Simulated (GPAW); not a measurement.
# Work function of 1T-TiSSe monolayer at several levels, part 2 of 2

Aim: the work function of both faces of 1T-TiSSe monolayer, and its spread over functionals and bases.

GPAW 26.7.0; GPAW, PAW setups; layer in a repeated cell with vacuum, relaxation of atoms and in-plane cell (the session's first sound run).

So far, upper work function (eV): step 3 (plane waves, PBE) 5.50; step 6 (revPBE) 5.40; step 7 (LDA) 5.75; step 8 (GPAW, PAW setups) 5.69; step 9 (mode fd, grid spacing 0.18 Å, PBE, GPAW) 5.50.

## Step 10: Atomic orbitals: mode = "lcao"

Atom-centred orbitals end a few angstrom from the surface, which tests how much the density's tail matters.

Input file run.py:

```python
import json
import numpy as np
from ase import Atoms
from gpaw import GPAW

slab = Atoms(
    ['Se', 'Ti', 'S'],
    positions=[
        [1.73540, 1.00194, 8.00000],
        [0.00000, 0.00000, 9.62995],
        [0.00000, 2.00386, 10.97427]],
    cell=[[3.47079, -0.0, 0.0], [-1.7354, 3.0058, 0.0], [0.0, 0.0, 18.9743]],
    pbc=[True, True, False])

slab.calc = GPAW(mode='lcao', basis='dzp', h=0.18, xc='PBE', kpts={'size': (9, 9, 1), 'gamma': True},
                 occupations={'name': 'fermi-dirac', 'width': 0.05}, nbands='120%',
                 convergence={'density': 1e-05}, maxiter=200,
                 poissonsolver={'dipolelayer': 'xy'},
                 symmetry={'tolerance': 1e-3}, txt='slab.txt')
result = {}
energy = slab.get_potential_energy()
fermi = slab.calc.get_fermi_level()
v = slab.calc.get_electrostatic_potential().mean((0, 1)) - fermi
n = slab.calc.get_pseudo_density().mean((0, 1))
L = slab.cell[2, 2]
z = np.arange(len(v)) * L / len(v)
low, high = slab.positions[:, 2].min(), slab.positions[:, 2].max()
below, above = np.interp([low - 5.8, high + 5.8], z, v)
slopes = [np.interp(x, z, np.gradient(v, z)) for x in (low - 5.8, high + 5.8)]
eps = np.array([[slab.calc.get_eigenvalues(k, s) for k in range(len(slab.calc.get_ibz_k_points()))]
                for s in range(slab.calc.get_number_of_spins())]) - fermi
top, bottom = eps[eps < 0].max(), eps[eps > 0].min()
dipole = slab.get_dipole_moment()[2]
print(f'energy {energy:.4f} eV, Fermi level {fermi:.4f} eV, dipole {dipole:.5f} e A')
print(f'potential 5.8 A off the faces, from the Fermi level: lower {below:.4f} eV, upper {above:.4f} eV')
print(f'slope of the potential there: lower {slopes[0]:.5f}, upper {slopes[1]:.5f} eV/A')
print(f'nearest levels on the mesh: {top:.4f} and {bottom:.4f} eV')
print('magnetic moment', round(slab.get_magnetic_moment(), 3))
result.update(energy=energy, fermi=fermi, dipole=dipole, below=below, above=above, slopes=slopes, edges=[top, bottom],
              z=z.tolist(), v=v.tolist(), n=n.tolist(), positions=slab.positions.tolist(),
              forces=slab.get_forces(apply_constraint=False).tolist(), moments=slab.get_magnetic_moments().tolist())
json.dump(result, open('result.json', 'w'))
```

Run with:

```
$ OMP_NUM_THREADS=1 OPENBLAS_NUM_THREADS=1 python run.py
```

The job ended after 49 s (1 thread of Intel Xeon Platinum 8559C (Emerald Rapids), shared host; peak memory 0.25 GiB).

Numbers from this step:

| Quantity | Value |
| --- | --- |
| dipole along the normal | -0.007348 e·Å |
| levels nearest the Fermi level on the mesh | -0.3196, 0.04197 eV from the Fermi level |
| upper work function | 5.489 eV |
| lower work function | 5.361 eV |

Table of electrostatic potential energy of an electron (without an applied field's), less the Fermi level, planar mean by z:

z (Å), electrostatic potential energy of an electron (without an applied field's), less the Fermi level, planar mean (eV) and a bar from the least value:
```
        0        5.4 ##############################
        1        5.4 ##############################
        2        5.4 ##############################
        3        5.4 ##############################
        4        5.4 ##############################
        5        5.4 ##############################
        6        5.3 ##############################
        7        3.0 ###########################
        8      -17.8 
        9       -5.0 ################
       10       -9.8 ##########
       11      -15.3 ###
       12        3.8 ############################
       13        5.4 ##############################
       14        5.5 ##############################
       15        5.5 ##############################
       16        5.5 ##############################
       17        5.5 ##############################
       18        5.5 ##############################
```

The upper face's work function is 5.489 eV, against 5.498 eV in the first plane-wave PBE run at this geometry.

## Step 11: All levels side by side

Times are for 1 thread of Intel Xeon Platinum 8559C (Emerald Rapids), shared host. The runs compared:

```csv
no.,run,upper work function (eV),lower work function (eV),time,memory (GiB)
1,pw,5.498,5.424,16 s,0.19
2,vdW DF2,5.822,5.729,27 s,0.35
3,RPBE,5.398,5.311,16 s,0.19
4,revPBE,5.399,5.315,16 s,0.19
5,LDA,5.753,5.725,15 s,0.19
6,optPBE vdW,5.692,5.615,27 s,0.35
7,fd,5.499,5.426,39 s,0.34
8,lcao,5.489,5.361,49 s,0.25
```

## Step 12: Side by side

Results and costs are gathered.

This step: comparison of work functions, dipole and cost (GPAW 26.7.0).

Ladder, by row:

```csv
step,code,"work function, upper (eV)","work function, lower (eV)",dipole (e Å),wall time (s),peak memory (GiB),threads
pw,GPAW,5.498,5.424,-0.00417,15.87,0.19,1
vdW-DF2,GPAW,5.822,5.729,-0.005245,26.86,0.35,1
RPBE,GPAW,5.398,5.311,-0.00493,16.05,0.19,1
revPBE,GPAW,5.399,5.315,-0.004745,16.25,0.19,1
LDA,GPAW,5.753,5.725,-0.001518,14.85,0.19,1
optPBE-vdW,GPAW,5.692,5.615,-0.004353,26.93,0.35,1
fd,GPAW,5.499,5.426,-0.004217,38.92,0.34,1
lcao,GPAW,5.489,5.361,-0.007348,49.07,0.25,1
```

## Step 13: A changed run

One more run, with changed settings.

This step: GPAW, PAW setups; slab in vacuum (GPAW 26.7.0).

Changes to run.py since step 10:

```diff
@@ -3,3 +3,4 @@
 from ase import Atoms
-from gpaw import GPAW
+from gpaw import GPAW, PW
+from gpaw.external import ConstantElectricField
 
@@ -14,6 +15,7 @@
 
-slab.calc = GPAW(mode='lcao', basis='dzp', h=0.18, xc='PBE', kpts={'size': (9, 9, 1), 'gamma': True},
-                 occupations={'name': 'fermi-dirac', 'width': 0.05}, nbands='120%',
-                 convergence={'density': 1e-05}, maxiter=200,
+slab.calc = GPAW(mode=PW(400), xc='PBE', kpts={'size': (9, 9, 1), 'gamma': True},
+                 occupations={'name': 'fermi-dirac', 'width': 0.05}, nbands='160%',
+                 convergence={'density': 1e-05}, maxiter=100,
                  poissonsolver={'dipolelayer': 'xy'},
+                 external=ConstantElectricField(1.5, [0, 0, 1]),
                  symmetry={'tolerance': 1e-3}, txt='slab.txt')
```

Run time: 62 s. Hardware: 1 thread; peak memory 0.26 GiB.

The run finished. A setting was moved off its sound value on purpose, so it serves as a test and not as the result.

The fault put into the input: a field far too strong (field = 1.5).

Side by side:

```csv
quantity,this run,sound run,difference
dipole along the normal (e·Å),0.59734,-0.0041705,0.602
```

One result that differs is the dipole along the normal, 0.597 e·Å against -0.00417 e·Å.

## Step 14: Outcome

```
work function, upper and lower face : 5.498 and 5.424 eV
dipole along the normal             : -0.00417 e Å
```

**Reading.** With plane waves and PBE the work function is 5.50 eV on the upper face and 5.42 eV on the lower. The two faces differ by 0.074 eV, the step that the slab's dipole makes (e p/(ε0 A) gives 0.072 eV), so the dipole layer is needed. Over the sound runs of the table the upper face's work function spans 5.398 (RPBE) to 5.822 eV (vdW-DF2). A level lies at the Fermi level, so the layer came out without a gap at this level of theory, however far the next level lies. The runs had no spin polarisation, so a magnetic state, which thin layers of d-metal atoms can have, wasn't tested. The layer's cell and atoms come from the relaxation; spin-orbit coupling and temperature are left out.

[Logs are printed without paths, hosts, clocks, repeated set-up lines and the standing remarks that a program may print on its own settings, such as how far it seeks lower states.]

[Hosts, paths, dates, database ids (printed as entryN), source tags and the programs' standing remarks are cut or masked in the printed files.]
